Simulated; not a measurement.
# Quasiparticle gap of AlGaP2 (zincblende [001] superlattice) (P-4m2)

Wanted: the gap of AlGaP2 (zincblende [001] superlattice) (P-4m2) with a many-body correction, and the time that it takes.

Calculated with an electronic-structure code; LDA, then G0W0 on it, plane waves, PAW.

The structure was built from a prototype and need not be the compound's stable phase.

## Step 1: Starting point

The structure is tetragonal, space group P-4m2 (No. 115). Conventional cell: a = 3.832 Å, b = 3.832 Å, c = 5.405 Å, α = 90.00°, β = 90.00°, γ = 90.00°. Nearest to Ga lie 4 P at 2.34 Å. Nearest to P lie 2 Ga at 2.34 Å and 2 Al at 2.35 Å. Al has 4 P at 2.35 Å nearest. It derives from GaP. Farther neighbours are not listed.

The structure was relaxed with LDA. The runs that relaxed it are not among those shown. The default PAW set here is soft_2. Its files were made with PBE.

## Step 2: Bands along the symmetry lines

Levels along a band path and on the mesh show where this functional puts the band edges.

This step: DFT, LDA, plane waves, PAW.

Contents of input.yaml:

```yaml
crystal:
  lattice:
    - [3.8317978724, 0.0, 0.0]
    - [0.0, 3.8317970841, 0.0]
    - [0.0, 0.0, 5.4048412169]
  atoms:
    - { symbol: Ga, position: [0.0, 0.0, 0.124988612] }
    - { symbol: P, position: [0.5, 0.0, 0.3742376891] }
    - { symbol: Al, position: [0.5, 0.5, 0.6249884889] }
    - { symbol: P, position: [0.0, 0.5, 0.8757393448] }
kpoints:
  mp_grid: { grid: [6, 6, 4] }
  band_path:
    path:
      - [[0.0, 0.0, 0.0], [0.0, 0.5, 0.0], [0.5, 0.5, 0.0], [0.0, 0.0, 0.0], [0.0, 0.0, 0.5], [0.0, 0.5, 0.5], [0.5, 0.5, 0.5], [0.0, 0.0, 0.5]]
      - [[0.0, 0.5, 0.0], [0.0, 0.5, 0.5]]
      - [[0.5, 0.5, 0.0], [0.5, 0.5, 0.5]]
    npoints: 10
hamiltonian:
  xc: lda
scf:
  occupations: { method: fermi_dirac, width: 0.02 }
  n_extra_bands: 5
output:
  eigenvalues: true
  write_density: true
  write_potential: true
  elf: true
  volumetric_format: npy
```

Run with:

```
$ dft run input.yaml --threads 3 --pin off --max-ram 92160MiB --backend cuda --events-out ev --progress --plain --runs-dir out --devices 1 --max-vram 13GiB  # rebuilt from the run's record
```

Numbers of over 12 decimals in the logs are rounded to 6 here.

Log:

```text
scf.n_extra_bands = 5 over 13 filled bands (N_el = 26.0): the run solves 18 bands
GPUs: using 1 of 1 available (devices: 1).
Engine: dft, x86_64-unknown-linux-gnu
Pseudopotentials: kind: paw
Pseudopotential: Ga, paw, valence charge 13, recommended cutoff 420 eV (normal), Ga.paw
Pseudopotential: P, paw, valence charge 5, recommended cutoff 420 eV (normal), P.paw
Pseudopotential: Al, paw, valence charge 3, recommended cutoff 420 eV (normal), Al.paw
Functional definition: SPW92
  exchange = slater_x
  correlation = pw_c
device memory: the entry about to start is reckoned to put 1.0 GiB on a device that reports 40.5 GiB free (of which the cap on the GPU budget leaves the run 13.0 GiB)
GPU FFT provider: cuFFT
GPU libraries: cuBLAS 13.8.2, cuFFT 12.4.0, cuSOLVER 12.3.4
Crystal: 4 atoms, lattice volume = 79.358 Å³
Basis set: ecut = 420 eV, 1523 PW (Γ)
Bands: 18, of which v1, the nominal top of the filled ones, is band 13 counted from 1 (12 counted from 0)
Symmetry: 8 space group operations
Space group: P-4m2 (ITA 115), of the structure as read, at distance tolerance 4.3e-5 Å
k-points: 30 of 144 (time reversal used)
Non-local potential: Ga, projectors of the file, l = 0: 2, l = 1: 2, l = 2: 3, l = 3: 1
Non-local potential: P, projectors of the file, l = 0: 2, l = 1: 2, l = 2: 2
Non-local potential: Al, projectors of the file, l = 0: 2, l = 1: 2, l = 2: 1
PAW form: soft (Blöchl's): semilocal exchange-correlation on the pseudo side does not see the compensation charge
PAW frozen core: Ga, regenerated for the run's functional, and the local potential with it (the file was generated under x = pbe(κ = 0.804, μ = 0.219515), c = pbe(β = 0.066725))
PAW frozen core: P, regenerated for the run's functional, and the local potential with it (the file was generated under x = pbe(κ = 0.804, μ = 0.219515), c = pbe(β = 0.066725))
PAW frozen core: Al, regenerated for the run's functional, and the local potential with it (the file was generated under x = pbe(κ = 0.804, μ = 0.219515), c = pbe(β = 0.066725))
PAW one-centre angular grid: Ga, 590 points (default); XC on 64 Gauss nodes
PAW one-centre angular grid: P, 110 points (default); XC on 64 Gauss nodes
PAW one-centre angular grid: Al, 110 points (default); XC on 64 Gauss nodes
Initial density: superposition of atomic densities (neutral atoms: chi_scale 0, normalization atom), corrected by the library's trained network
Initial wavefunctions: pseudopotential atomic-orbital guess
GPU buffer pool allocated for 29160 grid points (all kernels)
GPU transforms: local potential and band sums: pruned to the plane-wave sphere, on 25×25×40
Functional: x = slater, c = lda
SCF iter   1: F=—  HF=-5673.793405 eV  |F-HF|=—  |Δ(HF+E_count)|=         —  Δρ=5.47e-3  dr2=2.33e-2  ethr=1.77e-3  ⟨swp⟩=9.1  Hψ=3807  notcnv=0
preconditioner: auto → none  [insulator: Δε(μ)=1.386 eV  Ē_g=12.727 eV  σ=0.020 eV  W_gap=1.00  n_scr=14 (ndim 8)  ℏωp=21.3 eV  f_vac=0.000  D(μ)=0.00/eV (n_scr^D=0)  ε∞_Penn≈3.8]
SCF iter   2: F=—  HF=-5673.784625 eV  |F-HF|=—  |Δ(HF+E_count)|=   8.78e-3  Δρ=2.59e-3  dr2=2.81e-3  ethr=8.95e-5  ⟨swp⟩=3.3  Hψ=1236  notcnv=0  defer=30
SCF iter   3: F=—  HF=-5673.784044 eV  |F-HF|=—  |Δ(HF+E_count)|=   5.81e-4  Δρ=9.01e-4  dr2=8.04e-4  ethr=1.08e-5  ⟨swp⟩=2.1  Hψ=1025  notcnv=0  defer=30
SCF iter   4: F=—  HF=-5673.783810 eV  |F-HF|=—  |Δ(HF+E_count)|=   2.34e-4  Δρ=3.32e-4  dr2=1.28e-4  ethr=3.09e-6  ⟨swp⟩=2.0  Hψ=965  notcnv=0  defer=30
SCF iter   5: F=—  HF=-5673.783785 eV  |F-HF|=—  |Δ(HF+E_count)|=   2.54e-5  Δρ=8.13e-5  dr2=8.49e-6  ethr=4.92e-7  ⟨swp⟩=2.2  Hψ=676  notcnv=0  defer=30
SCF iter   6: F=—  HF=-5673.783826 eV  |F-HF|=—  |Δ(HF+E_count)|=   4.09e-5  Δρ=1.70e-5  dr2=2.23e-7  ethr=3.27e-8  ⟨swp⟩=2.7  Hψ=1063  notcnv=0  defer=30
SCF iter   7: F=-5673.783826 eV  HF=-5673.783826 eV  |F-HF|=4.15e-9  |Δ(HF+E_count)|=   8.88e-9  Δρ=3.80e-6  dr2=1.00e-8  ethr=3.85e-10  ⟨swp⟩=7.8  Hψ=1950  notcnv=0
SCF 1 converged in 7 iterations: F = -5673.783826 eV  dr2 = 1.00e-8
  greatest PAW one-centre occupation: 0.994 electrons in one spin orbital (limit 2), on the Ga atom at site 0 (counted from 0), in its partial waves of l = 2
device memory: the entry about to start is reckoned to put 1.9 GiB on a device that reports 34.4 GiB free (of which the cap on the GPU budget leaves the run 13.0 GiB)
NSCF: frozen V_eff on 93 k-points, pencils in batches of 32, up to order 80
SCF converged after 7 iterations
Free energy (F): -5673.783826 eV
Harris-Foulkes:  -5673.783826 eV  (|F-HF|=4.15e-9)
Internal energy: -5673.783826 eV  (E = F + TS)
E sigma→0 (E₀):  -5673.783826 eV
Fermi energy:    6.817101 eV
--- Per-component energies (eV) ---
  E_band       = -63.878403
  E_kinetic    = 282.185593
  E_local      = -2578.074215  (includes V_loc(G=0)·N_el)
  E_nonlocal   = 509.023831
  E_hartree    = 1184.383549
  E_xc         = -231.481642
  E_vxc        = -210.894321  (∫ρ·V_xc dr)
  E_paw        = -3436.661280  (= ΣΔE_a)
  E_vpaw       = -434.889516  (= ΣTr[D̂ρ^β])
  E_aug_tail   = -0.000115  (compensation charges beyond the density's cutoff)
  E_ewald      = -1405.178445
  E_core_change = 2.018899  (= ΣΔE_core)
  E_smearing   = -0.000000  (= −TS)
  E_closure    = 0.000000  (closes the sum)
  Σ components = -5673.783826   (vs F -5673.783826, Δ=0.00e0)
--- Band table (eV; the first three rows and the last of 30) ---
  k-point 0: bands = [... 9 lower, 3.6178, 6.0573, 6.1010, 6.1010, 7.5896, 7.8278, 8.9140, 10.2411, ... 1 higher]
  k-point 1: bands = [... 9 lower, 3.8563, 4.7892, 5.5263, 5.5263, 7.6906, 8.5857, 9.5467, 10.0241, ... 1 higher]
  k-point 2: bands = [... 9 lower, 4.4078, 4.4078, 4.7096, 4.7096, 8.2681, 8.6156, 9.9268, 9.9584, ... 1 higher]
  k-point 29: bands = [... 9 lower, 2.4748, 2.7199, 2.8507, 2.8507, 10.4972, 10.4972, 11.2655, 11.8065, ... 1 higher]
```

Run time: 5 s. Hardware: 1 × NVIDIA H100 80GB HBM3 (shared by 6 runs) with 3 threads of AMD EPYC 7R13 (Zen 3), shared host; peak memory 0.92 GiB; 6 s of CPU time.

The column dr2 measures how far the density is from self-consistency, as an energy; F and HF (Harris–Foulkes) agree once it is small.

This step gave:

```yaml
filled_bands: 13
gap: 1.419 eV
valence_top_at: Γ
conduction_bottom_at: k = (0.450, 0.450, 0.000)
least_direct_gap: 1.489 eV
```

Over mesh and path the gap is 1.419 eV, from k = Γ to k = (0.450, 0.450, 0.000). The least direct gap found is 1.489 eV, at k = Γ. On the 6×6×4 mesh alone the same run gives 1.431 eV, so that mesh misses an edge of LDA: 1.431 − 1.419 = +0.012 eV.

The electronic bands at the labelled points (eV, zero at the top of the highest nominally filled band):

```
    point  band 10  band 11  band 12  band 13  band 14  band 15  band 16  band 17
        Γ    -2.48    -0.04     0.00     0.00     1.49     1.73     2.81     4.14
  halfway    -2.48    -2.07    -1.23    -0.22     2.13     3.60     4.40     4.62
        X    -3.26    -3.20    -1.08    -1.05     3.28     3.45     5.74     5.94
  halfway    -2.91    -2.86    -2.39    -2.25     2.66     2.86     3.33     3.90
        M    -2.51    -2.47    -2.47    -2.41     1.43     1.43     1.52     2.47
  halfway    -3.25    -3.25    -1.53    -1.53     2.35     3.73     4.38     5.54
        Γ    -2.48    -0.04     0.00     0.00     1.49     1.73     2.81     4.14
  halfway    -2.24    -1.31    -0.57    -0.57     1.59     2.48     3.45     3.92
        Z    -1.69    -1.69    -1.39    -1.39     2.17     2.51     3.83     3.86
  halfway    -1.53    -1.42    -1.40    -1.17     2.69     3.32     4.54     4.74
        R    -1.00    -0.99    -0.95    -0.91     1.67     2.68     4.47     4.52
  halfway    -3.14    -2.86    -1.77    -1.76     3.41     4.03     4.16     4.35
        A    -3.63    -3.38    -3.25    -3.25     4.40     4.40     5.16     5.71
  halfway    -3.28    -3.18    -1.08    -1.00     3.16     3.59     5.77     5.90
        Z    -1.69    -1.69    -1.39    -1.39     2.17     2.51     3.83     3.86
jump to X    -3.26    -3.20    -1.08    -1.05     3.28     3.45     5.74     5.94
  halfway    -2.09    -2.02    -1.02    -1.02     2.73     3.37     4.58     4.73
        R    -1.00    -0.99    -0.95    -0.91     1.67     2.68     4.47     4.52
jump to M    -2.51    -2.47    -2.47    -2.41     1.43     1.43     1.52     2.47
  halfway    -3.12    -2.91    -2.91    -2.91     2.57     2.57     2.80     3.55
        A    -3.63    -3.38    -3.25    -3.25     4.40     4.40     5.16     5.71
```

ELF in the ca plane at fractional y = 0.000, with atoms of Ga and P within 0.2 Å of it. It is the smooth field of the valence electrons, not physical close to the nuclei.

Ten even steps from '0' (0.01) to '9' (0.89), each cell a mean:
```
100123210000122
222357642000012
234799875300001
137995378520000
037840058730000
137961068630000
236998677410001
223589764100012
210235421000022
101122100000122
```
Columns run along c (5.4 Å), rows up along a (3.8 Å). Atoms in or near the plane, at fractional coordinates: Ga at (0.12, 0.00), P at (0.37, 0.50).

Electrostatic potential energy in the ca plane at fractional y = 0.000, with atoms of Ga and P within 0.2 Å of it. With pseudopotentials it is smooth inside the atoms' cores, unlike the true potential.

Values in eV, 10 rows by 15 columns, each cell a mean:
```
-16 -16 -16 -16  -6   5   9  10  10  11  11  10  10   7  -1
 -7 -14 -15 -10   0   5   7   8  10  10  10  10  10   8   4
  5   2   1   1  -1  -7  -6   2   7   9  10  10  10   9   8
  9   8   6  -2 -25 -45 -44 -19   2   8  10  10  10  10  10
 10   9   6  -9 -44 -53 -52 -38  -2   7   9  10  10  10  10
  9   9   6  -6 -38 -53 -52 -31   0   8   9  10  10  10  10
  7   6   5   1 -11 -26 -24  -6   5   9  10  10  10  10   9
  0  -7  -8  -3   2   2   3   6   9  10  10  10  10   9   6
-13 -17 -17 -15  -3   6   8   9  10  10  11  10  10   8   1
-17 -16 -15 -17  -8   5   9  10  11  11  11  10   9   7  -3
```
Columns run along c (5.4 Å; values clipped at the 3rd and 97th percentile), rows up along a (3.8 Å). Atoms in or near the plane, at fractional coordinates: Ga at (0.12, 0.00), P at (0.37, 0.50).

## Step 3: G0W0 on the 4×4×4 mesh

G0W0 replaces the xc potential by a self-energy built once from the orbitals of the start. Levels are corrected in the window of bands that the input names, at points of the mesh.

This step: G0W0 on LDA, plane waves, PAW.

input.yaml, the sections that differ from step 2:

```yaml
kpoints:
  mp_grid: { grid: [4, 4, 4] }
scf:
  occupations: { method: fixed }
gw:
  n_empty_bands: 236
  ecut_chi: 120.0
  qp_bands: [v2, c2]
  qp_kpoints: band_edges
  screening: { model: contour_deformation }
# crystal, hamiltonian: as in step 2
# output: removed
```

Log:

```text
GPUs: using 1 of 1 available (devices: 1).
[...]
GPU FFT provider: cuFFT
GPU libraries: cuBLAS 13.8.2, cuFFT 12.4.0, cuSOLVER 12.3.4
Crystal: 4 atoms, lattice volume = 79.358 Å³
Basis set: ecut = 420 eV, 1523 PW (Γ)
Bands: 17, of which v1, the nominal top of the filled ones, is band 13 counted from 1 (12 counted from 0)
Symmetry: 8 space group operations
[...]
k-points: 18 of 64 (time reversal used)
[...]
GPU buffer pool allocated for 29160 grid points (all kernels)
[...]
SCF iter   1: F=—  HF=-5673.713467 eV  |F-HF|=—  |Δ(HF+E_count)|=         —  Δρ=5.14e-3  dr2=1.86e-2  ethr=1.77e-3  ⟨swp⟩=4.9  Hψ=1503  notcnv=0  defer=33
[...]
SCF iter   7: F=-5673.705018 eV  HF=-5673.705018 eV  |F-HF|=2.28e-9  |Δ(HF+E_count)|=   2.30e-9  Δρ=3.85e-6  dr2=9.10e-9  ethr=3.85e-10  ⟨swp⟩=7.8  Hψ=1518  notcnv=0
SCF 1 converged in 7 iterations: F = -5673.705018 eV  dr2 = 9.10e-9
[...]
NSCF: frozen V_eff on 18 k-points, pencils in batches of 32, up to order 68
the band table was solved once the SCF had ended and its energy, with any forces and stress, was formed, with the checks that follow a solve (1689 applications of the Hamiltonian). They found nothing against the state; the energy, forces and stress were not computed again (output.eigenvalues in the input reference)
[...]
NSCF: frozen V_eff on 18 k-points
G₀W₀ screening: q 1/18
[... further progress lines ...]
SCF converged after 7 iterations
Free energy (F): -5673.705018 eV
[...]
Internal energy: -5673.705018 eV  (E = F + TS)
E sigma→0 (E₀):  -5673.705018 eV
Fermi energy:    6.115654 eV
[...]
--- Band table (eV; the first three rows and the last of 18) ---
  k-point 0: bands = [... 9 lower, 3.6282, 6.0683, 6.1157, 6.1157, 7.5903, 7.8318, 8.9224, 10.2442]
  k-point 1: bands = [... 9 lower, 3.8670, 4.7992, 5.5395, 5.5395, 7.6925, 8.5882, 9.5500, 10.0324]
  k-point 2: bands = [... 9 lower, 4.4185, 4.4185, 4.7218, 4.7218, 8.2708, 8.6177, 9.9298, 9.9629]
  k-point 17: bands = [... 9 lower, 2.4842, 2.7281, 2.8567, 2.8567, 10.5031, 10.5031, 11.2771, 11.8146]
--- G₀W₀: contour deformation, 7 samples at zero and on the imaginary axis and 1 off it, 64 q-points, 236 empty bands' worth ---
  eigenvalues of the whole cell's RPA ε∞ on this k-mesh (on a slab, of 1 + 4πα/V) = 10.1036, 12.0368, 12.0368; static W/v taken at q = 0 is 0.085644
  bands read: the sum over 249 bands ends inside a degenerate multiplet in 2 slots, whose members it reads at an even weight; the widest, k=15: bands 249 to 250 (counted from 1) at 1/2 each
  gw.qp_kpoints: band_edges: 8 of 18 stored k-points solved, in 1 pass; an edge of the gap read off the rows below is read off those points alone
    valence top: of the k-points left out ik 7 came nearest to being solved in a further pass, in band 13 (counted from 1, as in the quasiparticle table): it holds the edge there only if its correction is more favourable than any solved in that band by at least 1.020 eV; those differ by 0.108 eV
    conduction bottom: of the k-points left out ik 2 came nearest to being solved in a further pass, in band 14 (counted from 1, as in the quasiparticle table): it holds the edge there only if its correction is more favourable than any solved in that band by at least 0.736 eV; those differ by 0.267 eV
    ik  band        ε_KS         Σx   Σc(E_QP)       V_xc       Z   E_QP_lin       E_QP  E_QP is
     0    12      6.1157   -16.6773     1.3547   -14.8945  0.7622     5.6856     5.6875  root
     0    13      6.1157   -16.6773     1.3547   -14.8945  0.7622     5.6856     5.6875  root
     0    14      7.5903    -6.6292    -3.8092   -10.6920  0.7876     7.8445     7.8438  root
     0    15      7.8318    -8.0301    -4.0090   -12.5010  0.7827     8.2960     8.2937  root
     1    12      5.5395   -16.2860     1.5095   -14.3362  0.7589     5.0968     5.0991  root
     1    13      5.5395   -16.2860     1.5095   -14.3362  0.7589     5.0968     5.0991  root
     1    14      7.6925    -6.6683    -3.9005   -10.9067  0.7864     8.0316     8.0304  root
     1    15      8.5882    -6.8657    -4.1511   -11.3883  0.7810     8.9615     8.9597  root
     3    12      4.8762   -15.6161     1.5310   -13.6611  0.7564     4.4497     4.4522  root
     3    13      5.9001   -16.6454     1.4389   -14.7719  0.7606     5.4634     5.4655  root
     3    14      8.2310    -6.7522    -4.0471   -11.1520  0.7839     8.5851     8.5836  root
     3    15      9.7067    -8.5045    -4.5787   -13.6453  0.7641    10.2739    10.2687  root
     4    12      5.5465   -16.2262     1.3916   -14.4093  0.7605     5.1191     5.1212  root
     4    13      5.5469   -16.4499     1.5454   -14.4594  0.7585     5.0995     5.1019  root
     4    14      8.4269    -7.8202    -4.1247   -12.3888  0.7807     8.8731     8.8708  root
     4    15      8.9149    -7.1473    -4.2275   -11.8096  0.7777     9.3521     9.3497  root
     8    12      5.1585   -16.6159     1.6190   -14.5652  0.7587     4.7245     4.7268  root
     8    13      5.2033   -16.3836     1.4988   -14.4525  0.7592     4.7687     4.7710  root
     8    14      7.7743    -8.9813    -3.9720   -13.4712  0.7816     8.2951     8.2923  root
     8    15      8.7882    -7.9581    -4.1573   -12.5856  0.7789     9.2610     9.2583  root
    11    12      5.0308   -16.0584     1.5990   -14.0094  0.7561     4.5783     4.5810  root
    11    13      5.1066   -16.2838     1.5839   -14.2505  0.7570     4.6546     4.6572  root
    11    14      9.2664    -7.5276    -4.3227   -12.3155  0.7737     9.7346     9.7316  root
    11    15      9.6943    -6.8878    -4.3247   -11.6354  0.7768    10.1196    10.1171  root
    13    12      4.2717   -15.8657     1.9539   -13.4142  0.7467     3.7703     3.7742  root
    13    13      4.2727   -16.0436     1.8320   -13.7479  0.7507     3.8058     3.8091  root
    13    14      8.3576    -6.9530    -3.9951   -11.3198  0.7837     8.7308     8.7292  root
    13    15      8.8289    -6.4880    -4.0766   -10.8977  0.7830     9.1634     9.1620  root
    15    12      3.6398   -15.8564     2.1386   -13.2233  0.7406     3.1406     3.1453  root
    15    13      3.7041   -15.7916     2.2553   -12.9999  0.7375     3.1621     3.1677  root
    15    14      7.5350    -6.2070    -3.7637   -10.2214  0.7905     7.7864     7.7857  root
    15    15      7.5350    -6.2070    -3.7637   -10.2214  0.7905     7.7864     7.7857  root
```

The job ended after 20 s (1 × NVIDIA H100 80GB HBM3 (shared by 6 runs) with 3 threads; peak memory 1.3 GiB; 38 s of CPU time).

Numbers from this step:

```yaml
bands_summed: 249
rpa_eps_infinity_on_this_mesh_eigenvalues: 10.10, 12.04, 12.04
plane_waves_in_the_screening_matrix: 229
q_points_in_the_mesh: 64
g0w0_gap_over_the_corrected_points: 2.098 eV
k_of_the_valence_top: 0, 0, 0
k_of_the_conduction_bottom: -0.5, -0.5, 0
starting_gap_on_the_mesh: 1.419 eV
z_at_the_valence_top: 0.7622
z_at_the_conduction_bottom: 0.7905
least_direct_g0w0_gap_over_the_corrected_points: 2.156 eV
```

Over 8 of 18 irreducible mesh points the G0W0 gap is 2.098 eV, from k = Γ to k = (-0.500, -0.500, 0.000). The LDA gap of this run on the mesh is 1.419 eV. The two states that bound the G0W0 gap lie that far apart at the start, so the correction of the gap is 2.098 − 1.419 = +0.679 eV. The start of this run differs from the step before in mesh (6×6×4 and 4×4×4).

Labels follow the order of the start: v1 is the top filled band, c1 the lowest empty one; levels that stay degenerate share a row, the window can cut a multiplet, doubted levels are not marked in this list, bands outside the window were not corrected, and the list may be a part of the corrected levels. Levels before and after the correction, in eV, zero at the valence-band top of each column:

```
           conduction bottom  valence top
Kohn-Sham               1.42         0.00
     G0W0               2.10         0.00
```

```
                         level  occupation  energy (eV)
Kohn-Sham              Γ v2-v1           2        0.000
Kohn-Sham                 Γ c1           0        1.475
Kohn-Sham                 Γ c2           0        1.716
Kohn-Sham     (-0.5 -0.5 0) v2           2       -2.476
Kohn-Sham     (-0.5 -0.5 0) v1           2       -2.412
Kohn-Sham  (-0.5 -0.5 0) c1-c2           0        1.419
     G0W0              Γ v2-v1           2        0.000
     G0W0                 Γ c1           0        2.156
     G0W0                 Γ c2           0        2.606
     G0W0     (-0.5 -0.5 0) v2           2       -2.542
     G0W0     (-0.5 -0.5 0) v1           2       -2.520
     G0W0  (-0.5 -0.5 0) c1-c2           0        2.098
```

The parts of the quasiparticle energy for the two states that bound the G0W0 gap, in eV on the run's own scale (QP = start + Σx + Σc − Vxc, with Σc at the quasiparticle energy):

```
             edge                        k  band  start       Σx      Σc      Vxc      Z     QP
      valence top                        Γ    12  6.116  −16.677   1.355  −14.895  0.762  5.688
conduction bottom  (-0.500, -0.500, 0.000)    14  7.535   −6.207  −3.764  −10.221  0.790  7.786
```

(Part 1 of 2 ends here.)

[Paths, hosts, dates, memory and timing lines, banners, echoed tables and standing remarks are left out of the program output.]

[Logs are printed without paths, hosts, clocks, repeated set-up lines and the standing remarks that a program may print on its own settings, such as how far it seeks lower states.]

[Runs of the session that timed out or met a known fault of the program may be left out.]

[Cells called generated may have been cut or substituted from an entry of the Crystallography Open Database or the Materials Project.]

[Hosts, paths, dates, database ids (printed as entryN), source tags and the programs' standing remarks are cut or masked in the printed files.]

[Where an RPA ε∞ is given, it is that of the G0W0 mesh and is not shown converged in it. Names of k-points follow the symmetry that the program found, which can be lower than the space group named. Band edges on a path are those of the sampled points; other points can move an edge, and change direct to indirect where valleys lie close.]

[Hybrid gaps are those of their k-mesh and are not shown converged in it.]
